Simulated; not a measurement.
## Stack of TiSi2As4 under arsenene, unshifted in a perpendicular field

Aim: how the stack of TiSi2As4 under arsenene, unshifted screens a field along its normal, and what the field does to its bands. A positive field points along +c.

Program: an electronic-structure code. Level of theory: plane-wave DFT, PBE-D3(BJ), built-in PAW, in the first sound run; inputs show where later runs differ. Results are calculated unless marked as measured.

### 1. Set-up

The cell holds 9 atoms: 6 As, 2 Si and 1 Ti. Its edges and angles: a = 3.620 Å, b = 3.620 Å, c = 57.995 Å, α = 90.0°, β = 90.0°, γ = 120.0°. Regions: layer 1: TiSi2As4, 7 atoms (4 As, 2 Si and 1 Ti); layer 2: arsenene, 2 atoms (2 As). Vacuum lies along c.

As a file:

```cif
data_structure
_symmetry_space_group_name_H-M 'P 1'
_symmetry_Int_Tables_number 1
_cell_length_a 3.6200
_cell_length_b 3.6200
_cell_length_c 57.9951
_cell_angle_alpha 90.000
_cell_angle_beta 90.000
_cell_angle_gamma 120.000
_cell_volume 658.17
loop_
_atom_site_label
_atom_site_type_symbol
_atom_site_fract_x
_atom_site_fract_y
_atom_site_fract_z
_atom_site_occupancy
As1 As 0.00000 0.00000 0.38365 1
Si2 Si 0.33333 0.66667 0.39679 1
As3 As 0.33333 0.66667 0.43524 1
Ti4 Ti 0.00000 0.00000 0.46207 1
As5 As 0.33333 0.66667 0.48889 1
Si6 Si 0.33333 0.66667 0.52734 1
As7 As 0.00000 0.00000 0.54048 1
As8 As 0.66667 0.33333 0.59221 1
As9 As 0.33333 0.66667 0.61635 1
```

### 2. Relaxing the slab

The starting cell is a guess, so the in-plane lattice and the atoms are relaxed first, with the slab cut off from its images along the normal.

File input.yaml:

```yaml
crystal:
  lattice:
    - [3.62, 0.0, 0.0]
    - [-1.81, 3.1350119617, 0.0]
    - [0.0, 0.0, 57.9950835287]
  atoms:
    - { symbol: As, position: [0.0, 0.0, 0.3836532107] }
    - { symbol: Si, position: [0.3333333333, 0.6666666667, 0.3967917577] }
    - { symbol: As, position: [0.3333333333, 0.6666666667, 0.4352432929] }
    - { symbol: Ti, position: [0.0, 0.0, 0.4620657499] }
    - { symbol: As, position: [0.3333333333, 0.6666666667, 0.488888207] }
    - { symbol: Si, position: [0.3333333333, 0.6666666667, 0.5273397422] }
    - { symbol: As, position: [0.0, 0.0, 0.5404782892] }
    - { symbol: As, position: [0.6666666667, 0.3333333333, 0.592206812] }
    - { symbol: As, position: [0.3333333333, 0.6666666667, 0.6163467893] }
  periodic: [true, true, false]
kpoints:
  mp_grid: { grid: [12, 12, 1] }
hamiltonian:
  xc: pbe
  dispersion: d3bj
scf:
  occupations: { method: fermi_dirac, width: 0.05 }
  convergence: { dr2_threshold: 1.0e-09 }
relax:
  f_tol: 0.004
  max_steps: 90
  cell: {}
output:
  write_potential: true
  write_density: true
  volumetric_format: npy
```

The run is started by

```console
$ dft run input.yaml --threads 4 --pin off --max-ram 12288MiB --backend cpu --events-out ev --progress --plain --runs-dir out
```

Numbers of over 12 decimals in the logs are rounded to 6 here.

What it wrote:

```text
Warning: relax.cell: scf.convergence.dr2_threshold = 1e-9 eV is looser than the 1.63037881228e-10 eV advised for a relaxation that steers and ends on the stress (1e-10 eV for each atom of the cell: 9, times the square of relax.cell.stress_2d_tol = 0.05 N/m over 23.5 Å (the atoms' height at the walk's start and 5 Å past either face), 2.128e-2 GPa, over a crystal's default 0.05). What an SCF threshold leaves in a stress goes as its square root, and in the free energy as the threshold itself, and one threshold admits the most on a small cell: [figures from the program's tests cut] Set scf.convergence.dr2_threshold to 1.63037881228e-10 eV or tighter. [rest of the remark cut]
Engine: dft, x86_64-unknown-linux-gnu
Pseudopotentials: kind: paw
Pseudopotential: As, paw, valence charge 15, recommended cutoff 420 eV (normal), As.paw
Pseudopotential: Si, paw, valence charge 4, recommended cutoff 420 eV (normal), Si.paw
Pseudopotential: Ti, paw, valence charge 12, recommended cutoff 420 eV (normal), Ti.paw
Functional definition: PBE
  parameter kappa = 0.804
  parameter beta = 0.066725
  exchange = pbe_x(kappa = kappa, mu = beta*pi^2/3)
  correlation = pbe_c(beta = beta)
Crystal: 9 atoms, lattice volume = 658.171 Å³
Basis set: ecut = 420 eV, 12673 PW (Γ), exchange–correlation on 50×50×800 points (8 copies of the dense FFT grid, shifted against one another)
Bands: 66, of which v1, the nominal top of the filled ones, is band 55 counted from 1 (54 counted from 0)
Symmetry: 6 space group operations
Space group: P3m1 (ITA 156), of the structure as read, at distance tolerance 8.7e-5 Å
k-points: 19 of 144 (time reversal used)
Non-local potential: As, projectors of the file, l = 0: 2, l = 1: 2, l = 2: 3, l = 3: 1
Non-local potential: Si, projectors of the file, l = 0: 2, l = 1: 2, l = 2: 2
Non-local potential: Ti, projectors of the file, l = 0: 3, l = 1: 2, l = 2: 3, l = 3: 1
PAW form: soft (Blöchl's): semilocal exchange-correlation on the pseudo side does not see the compensation charge
PAW one-centre angular grid: As, 590 points (default); XC on 64 Gauss nodes
PAW one-centre angular grid: Si, 110 points (default); XC on 64 Gauss nodes
PAW one-centre angular grid: Ti, 590 points (default); XC on 64 Gauss nodes
Initial density: superposition of atomic densities (neutral atoms: chi_scale 0, normalization atom), corrected by the library's trained network
Initial wavefunctions: pseudopotential atomic-orbital guess
Functional: x = pbe(κ = 0.804, μ = 0.219515), c = pbe(β = 0.066725)
SCF iter   1: F=—  HF=-32911.375754 eV  |F-HF|=—  |Δ(HF+E_count)|=         —  Δρ=4.00e-3  dr2=4.05e-1  ethr=1.77e-3  ⟨swp⟩=11.8  Hψ=6351  notcnv=0  defer=14
preconditioner: auto → LDOS  [metal: Δε(μ)=0.055 eV  Ē_g=8.034 eV  σ=0.050 eV  W_gap=0.26  n_scr=66 (ndim 8)  ℏωp=9.4 eV  f_vac=0.704  D(μ)=2.06/eV (n_scr^D=12)  β→1.0]
SCF iter   2: F=—  HF=-32911.362877 eV  |F-HF|=—  |Δ(HF+E_count)|=   1.29e-2  Δρ=3.29e-3  dr2=4.00e-1  ethr=3.68e-4  ⟨swp⟩=4.5  Hψ=2486  notcnv=0  defer=47
SCF iter   3: F=—  HF=-32911.332663 eV  |F-HF|=—  |Δ(HF+E_count)|=   3.02e-2  Δρ=8.40e-4  dr2=3.65e-2  ethr=3.63e-4  ⟨swp⟩=3.6  Hψ=1918  notcnv=0  defer=47
SCF iter   4: F=—  HF=-32911.328465 eV  |F-HF|=—  |Δ(HF+E_count)|=   4.20e-3  Δρ=3.71e-4  dr2=4.97e-3  ethr=3.32e-5  ⟨swp⟩=3.0  Hψ=2176  notcnv=0  defer=41
SCF iter   5: F=—  HF=-32911.327895 eV  |F-HF|=—  |Δ(HF+E_count)|=   5.70e-4  Δρ=1.09e-4  dr2=2.17e-4  ethr=4.51e-6  ⟨swp⟩=3.1  Hψ=1895  notcnv=0  defer=41
SCF iter   6: F=—  HF=-32911.327896 eV  |F-HF|=—  |Δ(HF+E_count)|=   2.05e-7  Δρ=4.77e-5  dr2=3.19e-5  ethr=1.98e-7  ⟨swp⟩=3.0  Hψ=2141  notcnv=0  defer=41
SCF iter   7: F=—  HF=-32911.327950 eV  |F-HF|=—  |Δ(HF+E_count)|=   5.42e-5  Δρ=1.80e-5  dr2=4.65e-6  ethr=2.90e-8  ⟨swp⟩=3.1  Hψ=2144  notcnv=0  defer=41
SCF iter   8: F=—  HF=-32911.327910 eV  |F-HF|=—  |Δ(HF+E_count)|=   4.01e-5  Δρ=6.93e-6  dr2=4.95e-7  ethr=4.23e-9  ⟨swp⟩=3.0  Hψ=1884  notcnv=0  defer=41
SCF iter   9: F=—  HF=-32911.327910 eV  |F-HF|=—  |Δ(HF+E_count)|=   5.63e-7  Δρ=2.92e-6  dr2=1.22e-7  ethr=4.50e-10  ⟨swp⟩=3.0  Hψ=2499  notcnv=0  defer=41
SCF iter  10: F=—  HF=-32911.327910 eV  |F-HF|=—  |Δ(HF+E_count)|=   5.19e-8  Δρ=6.43e-7  dr2=4.21e-9  ethr=1.11e-10  ⟨swp⟩=3.0  Hψ=1937  notcnv=0  defer=41
SCF iter  11: F=-32911.327910 eV  HF=-32911.327910 eV  |F-HF|=4.58e-9  |Δ(HF+E_count)|=   1.04e-8  Δρ=2.05e-7  dr2=4.50e-10  ethr=1.00e-12  ⟨swp⟩=12.2  Hψ=9317  notcnv=0
SCF 1 converged in 11 iterations: F = -32911.327910 eV  dr2 = 4.50e-10
  greatest PAW one-centre occupation: 0.999 electrons in one spin orbital (limit 2), on the As atom at site 7 (counted from 0), in its partial waves of l = 2
relax step   1: F+E_penalty+E_count = -32911.32791042 eV  Δ(F+E_penalty+E_count) = +0.000e0 eV  max|allowed force component| = 3.285e0 eV/Å  Δτ_max = 0.0000 Å  P = +9.371 N/m  Ω = 658.171 Å³  fix = [c, alpha, beta]  reactions: c +0.000 N/m  (11 SCF iters, accepted)
Crystal: 9 atoms, lattice volume = 659.058 Å³
Basis set: ecut = 420 eV, 12709 PW (Γ), exchange–correlation on 50×50×800 points (8 copies of the dense FFT grid, shifted against one another)
Initial density: handed on by an earlier stage of this run
Initial wavefunctions: those handed on with the density
iter 1 solved again at ethr=7.04e-4 eV; its pass at ethr=3.10e-3 eV (dr2=7.74e-1 eV) is discarded
SCF iter   1: F=—  HF=-32912.642169 eV  |F-HF|=—  |Δ(HF+E_count)|=         —  Δρ=6.18e-3  dr2=7.77e-1  ethr=7.04e-4  ⟨swp⟩=3.1  Hψ=6511  notcnv=0
preconditioner: auto → LDOS  [metal: Δε(μ)=0.078 eV  Ē_g=7.985 eV  σ=0.050 eV  W_gap=0.34  n_scr=66 (ndim 8)  ℏωp=9.4 eV  f_vac=0.701  D(μ)=2.42/eV (n_scr^D=14)  β→1.0]
SCF iter   2: F=—  HF=-32912.616213 eV  |F-HF|=—  |Δ(HF+E_count)|=   2.60e-2  Δρ=3.79e-3  dr2=2.45e-1  ethr=7.04e-4  ⟨swp⟩=4.8  Hψ=2553  notcnv=0  defer=9
SCF iter   3: F=—  HF=-32912.572864 eV  |F-HF|=—  |Δ(HF+E_count)|=   4.33e-2  Δρ=1.25e-3  dr2=4.29e-2  ethr=2.23e-4  ⟨swp⟩=4.2  Hψ=2481  notcnv=0  defer=57
SCF iter   4: F=—  HF=-32912.568173 eV  |F-HF|=—  |Δ(HF+E_count)|=   4.69e-3  Δρ=2.36e-4  dr2=3.35e-3  ethr=3.90e-5  ⟨swp⟩=2.7  Hψ=1789  notcnv=0  defer=57
SCF iter   5: F=—  HF=-32912.567833 eV  |F-HF|=—  |Δ(HF+E_count)|=   3.40e-4  Δρ=9.47e-5  dr2=6.83e-4  ethr=3.05e-6  ⟨swp⟩=3.0  Hψ=1854  notcnv=0  defer=57
SCF iter   6: F=—  HF=-32912.567787 eV  |F-HF|=—  |Δ(HF+E_count)|=   4.62e-5  Δρ=4.61e-5  dr2=1.08e-4  ethr=6.21e-7  ⟨swp⟩=3.0  Hψ=1933  notcnv=0  defer=57
SCF iter   7: F=—  HF=-32912.567780 eV  |F-HF|=—  |Δ(HF+E_count)|=   7.26e-6  Δρ=1.67e-5  dr2=4.66e-6  ethr=9.79e-8  ⟨swp⟩=2.9  Hψ=1737  notcnv=0  defer=57
[...]
relax step   4: F+E_penalty+E_count = -32912.74719844 eV  Δ(F+E_penalty+E_count) = -1.153e-2 eV  max|allowed force component| = 1.510e-1 eV/Å  Δτ_max = 0.0202 Å  P = -0.043 N/m  Ω = 670.526 Å³  energy of the carried Pulay correction = -4.831e-4 eV  fix = [c, alpha, beta]  reactions: c -0.000 N/m  (9 SCF iters, accepted)
[...]
relax step   5: F+E_penalty+E_count = -32912.75011723 eV  Δ(F+E_penalty+E_count) = -2.919e-3 eV  max|allowed force component| = 5.141e-2 eV/Å  Δτ_max = 0.0909 Å  P = +0.164 N/m  Ω = 671.518 Å³  energy of the carried Pulay correction = -5.215e-4 eV  fix = [c, alpha, beta]  reactions: c +0.000 N/m  (10 SCF iters, accepted)
[...]
relax step   6: F+E_penalty+E_count = -32912.75053054 eV  Δ(F+E_penalty+E_count) = -4.133e-4 eV  max|allowed force component| = 2.006e-2 eV/Å  Δτ_max = 0.0155 Å  P = +0.064 N/m  Ω = 672.500 Å³  energy of the carried Pulay correction = -5.595e-4 eV  fix = [c, alpha, beta]  reactions: c +0.000 N/m  (8 SCF iters, accepted)
[...]
relax step   7: F+E_penalty+E_count = -32912.75054756 eV  Δ(F+E_penalty+E_count) = -1.702e-5 eV  max|allowed force component| = 6.315e-3 eV/Å  Δτ_max = 0.0013 Å  P = +0.007 N/m  Ω = 672.744 Å³  energy of the carried Pulay correction = -5.689e-4 eV  fix = [c, alpha, beta]  reactions: c +0.000 N/m  (7 SCF iters, accepted)
[...]
relax step   8: F+E_penalty+E_count = -32912.75054785 eV  Δ(F+E_penalty+E_count) = -2.928e-7 eV  max|allowed force component| = 1.057e-3 eV/Å  Δτ_max = 0.0013 Å  P = -0.001 N/m  Ω = 672.782 Å³  energy of the carried Pulay correction = -5.704e-4 eV  fix = [c, alpha, beta]  reactions: c -0.000 N/m  (7 SCF iters, accepted)
Initial wavefunctions: pseudopotential atomic-orbital guess (no wavefunctions were taken with the density)
iter 1 solved again at ethr=1.45e-6 eV; its pass at ethr=3.10e-3 eV (dr2=1.60e-3 eV) is discarded
SCF iter   1: F=—  HF=-32912.750578 eV  |F-HF|=—  |Δ(HF+E_count)|=         —  Δρ=3.60e-5  dr2=2.83e-7  ethr=1.45e-6  ⟨swp⟩=5.5  Hψ=10351  notcnv=0
eigensolver tolerance schedule: the retry pair's looser diagonalisation over-reported the residual by 5642.51 of it (diagonalisation noise at an unbounded share of the residual, at the tolerance the schedule requests for it); recorded, not acted on — ethr = c·dr2/N_el stays at c = 1.0e-1
SCF iter   2: F=—  HF=-32912.751143 eV  |F-HF|=—  |Δ(HF+E_count)|=   5.65e-4  Δρ=3.40e-6  dr2=1.60e-7  ethr=2.57e-10  ⟨swp⟩=5.3  Hψ=4107  notcnv=0
SCF iter   3: F=—  HF=-32912.751134 eV  |F-HF|=—  |Δ(HF+E_count)|=   8.64e-6  Δρ=2.26e-6  dr2=1.50e-8  ethr=1.45e-10  ⟨swp⟩=2.8  Hψ=2449  notcnv=0
SCF iter   4: F=—  HF=-32912.751142 eV  |F-HF|=—  |Δ(HF+E_count)|=   7.74e-6  Δρ=5.37e-7  dr2=2.29e-9  ethr=1.36e-11  ⟨swp⟩=3.2  Hψ=2715  notcnv=0
SCF iter   5: F=-32912.751143 eV  HF=-32912.751143 eV  |F-HF|=4.09e-8  |Δ(HF+E_count)|=   7.21e-7  Δρ=9.17e-8  dr2=5.31e-11  ethr=1.00e-12  ⟨swp⟩=16.6  Hψ=9572  notcnv=0
SCF 9 converged in 5 iterations: F = -32912.751143 eV  dr2 = 5.31e-11
relax step   9: F+E_penalty+E_count = -32912.75114298 eV  Δ(F+E_penalty+E_count) = -5.951e-4 eV  max|allowed force component| = 1.063e-3 eV/Å  Δτ_max = 0.0000 Å  P = +0.004 N/m  Ω = 672.782 Å³  fix = [c, alpha, beta]  reactions: c +0.000 N/m  stress off target by 4.25e-3 N/m on what of the cell is left free  SCF on the basis re-selected at this cell (its energy is not comparable with the rows above)  (5 SCF iters)
basis re-selected at this cell: Δ(F+E_penalty+E_count) = -5.951e-4 eV, ΔP = +0.006 N/m vs the last step (what re-selecting the basis moved, of the pressure what is left beyond the Pulay correction that the steps carried, after the strain that the cell walked since its last selection, with what the two solves' SCF thresholds leave and, on support functions, any second-order correction that the steps lacked; it is no m [...]
WARN: The output density's exchange-correlation potential varies sharply where the density is thin. Do not read a vacuum level from v_tot or v_xc, or from such a field of the output density. On a cell that repeats whose density bears no net charge and no dipole along the vacuum's axis use v_es (v_loc + v_h of the components); under efield.dipole_correction with no amplitude use v_es + v_field, which holds any externa [...]
SCF converged after 5 iterations
Free energy (F): -32912.751143 eV
Harris-Foulkes:  -32912.751143 eV  (|F-HF|=4.09e-8)
Internal energy: -32912.734530 eV  (E = F + TS)
E sigma→0 (E₀):  -32912.742836 eV
Entropy (-TS):   -0.016613 eV (-1.846 meV/atom)
Fermi energy:    -4.793819 eV
--- Per-component energies (eV) ---
  E_band       = -3188.827478
  E_kinetic    = 973.272884
  E_local      = -877406.066628  (includes V_loc(G=0)·N_el)
  E_nonlocal   = -3964.356158
  E_hartree    = 438341.030808
  E_xc         = -684.641090
  E_vxc        = -692.741734  (∫ρ·V_xc dr)
  E_paw        = -13082.614768  (= ΣΔE_a)
  E_vpaw       = 1219.000563  (= ΣTr[D̂ρ^β])
  E_aug_tail   = 0.000201  (compensation charges beyond the density's cutoff)
  E_ewald      = 422913.857479
  E_disp       = -3.217258  (pairwise vdW)
  E_smearing   = -0.016613  (= −TS)
  E_closure    = 0.000000  (closes the sum)
  Σ components = -32912.751143   (vs F -32912.751143, Δ=0.00e0)
--- Forces (eV/Å), atoms counted from 1 ---
  atom   1  As    -0.00000000     0.00000000     0.00016763
  atom   2  Si    -0.00000000    -0.00000000    -0.00037877
  atom   3  As    -0.00000000     0.00000000     0.00106315
  atom   4  Ti    -0.00000000     0.00000000    -0.00044246
  atom   5  As    -0.00000000     0.00000000    -0.00064202
  atom   6  Si     0.00000000     0.00000000     0.00053746
  atom   7  As    -0.00000000     0.00000000    -0.00031829
  atom   8  As    -0.00000000     0.00000000     0.00020282
  atom   9  As    -0.00000000     0.00000000    -0.00018961
  max |Σ_I F_I| component: 8.30e-8 eV/Å
--- 2D stress c σ (N/m, compression-positive) ---
        0.004247      -0.000000      -0.000000
       -0.000000       0.004247      -0.000000
       -0.000000      -0.000000       0.000000
  P = ½ c Tr σ = 0.0042 N/m
--- Band table (eV; the first three rows and the last of 19) ---
  k-point 0: bands = [... 51 lower, -5.5488, -4.9160, -4.8246, -4.8246, -4.1634, -3.3896, -2.6398, -2.5766, ... 7 higher]
  k-point 1: bands = [... 51 lower, -5.6852, -4.9857, -4.9286, -4.7693, -4.0171, -3.1721, -2.4609, -2.3976, ... 7 higher]
  k-point 2: bands = [... 51 lower, -5.7629, -5.4623, -5.1858, -4.9723, -4.2327, -3.3028, -2.7574, -2.6300, ... 7 higher]
  k-point 18: bands = [... 51 lower, -7.3562, -7.2330, -6.5667, -5.7078, -3.9644, -3.3855, -3.3339, -2.9719, ... 7 higher]
  the weakly bound empty levels are not read free of the cell's end (no_gap_told)
--- Relaxed structure (8 steps of the walk, 8 accepted, 1 SCFs on fresh bases) ---
  F+E_penalty+E_count = -32912.75114298 eV   max|allowed force component| = 1.063e-3 eV/Å   (the final SCF, on the basis selected at the relaxed cell)
  cell:  # Å, volume = 672.7825 Å³
    - [3.659961, 0, 0]
    - [-1.829980, 3.169619, 0]
    - [0, 0, 57.9950835287]
  atoms:
    - { symbol: As, position: [-1.0090585661586201e-17, -2.771972272618478e-17, 0.378200] }
    - { symbol: Si, position: [0.333333, 0.666667, 0.397075] }
    - { symbol: As, position: [0.333333, 0.666667, 0.437454] }
    - { symbol: Ti, position: [-7.985533482863124e-18, -2.3509618368738625e-17, 0.462762] }
    - { symbol: As, position: [0.333333, 0.666667, 0.488236] }
    - { symbol: Si, position: [0.333333, 0.666667, 0.528408] }
    - { symbol: As, position: [-5.890480272821811e-18, -1.9319511948656e-17, 0.547295] }
    - { symbol: As, position: [0.666667, 0.333333, 0.590115] }
    - { symbol: As, position: [0.333333, 0.666667, 0.613469] }
```

The job ended after 2.4 min (4 threads of Intel Xeon Platinum 8375C at 2.90GHz (Ice Lake), shared host; peak memory 1.8 GiB; 9.5 min of CPU time).

Relaxation path:

| step | energy less that of the first step (eV) | largest force component (eV/Å) | volume (Å³) |
| --- | --- | --- | --- |
| 1 | 0.0000 | 3.2854 | 658.17 |
| 2 | -1.2398 | 1.0952 | 659.06 |
| 3 | -1.4078 | 0.2104 | 660.58 |
| 4 | -1.4193 | 0.1510 | 670.53 |
| 5 | -1.4222 | 0.0514 | 671.52 |
| 6 | -1.4226 | 0.0201 | 672.50 |
| 7 | -1.4226 | 0.0063 | 672.74 |
| 8 | -1.4226 | 0.0011 | 672.78 |
| 9* | -1.4232 | 0.0011 | 672.78 |

Relaxation steps marked * repeat the geometry before them on a plane-wave basis chosen anew for their cell, so energy and pressure can jump there.

The run keeps the 6 symmetry operations that it works with, so distortions that break them were not tested.

| cell as run | before | after | change |
| --- | --- | --- | --- |
| a (Å) | 3.620 | 3.660 | +1.1 % |
| b (Å) | 3.620 | 3.660 | +1.1 % |

The atoms that moved most (Å, along periodic axes as changes of fractional coordinates times the final cell, across vacuum about the mean position):

| atom | dx | dy | dz | length |
| --- | --- | --- | --- | --- |
| As7 | 0.000 | 0.000 | 0.395 | 0.395 |
| As1 | 0.000 | 0.000 | -0.316 | 0.316 |
| As9 | 0.000 | 0.000 | -0.167 | 0.167 |
| As3 | 0.000 | 0.000 | 0.128 | 0.128 |
| As8 | 0.000 | 0.000 | -0.121 | 0.121 |
| Si6 | 0.000 | 0.000 | 0.062 | 0.062 |
| Ti4 | 0.000 | 0.000 | 0.040 | 0.040 |
| As5 | 0.000 | 0.000 | -0.038 | 0.038 |

This step gave:

| Property | Result |
| --- | --- |
| energy at zero smearing | -32912.7428 eV |

The lattice constant a goes from 3.620 to 3.660 Å.

(Continued in part 2 of 4.)

[Logs are printed without paths, hosts, clocks, repeated set-up lines and the standing remarks that a program may print on its own settings, such as how far it seeks lower states.]

[Hosts, paths, dates, database ids (printed as entryN), source tags and the programs' standing remarks are cut or masked in the printed files.]

[Maps of the electrostatic potential energy from the program leave out the sawtooth potential of an applied field or a dipole correction, so their vacuum need not be flat; planar profiles and work functions include it.]
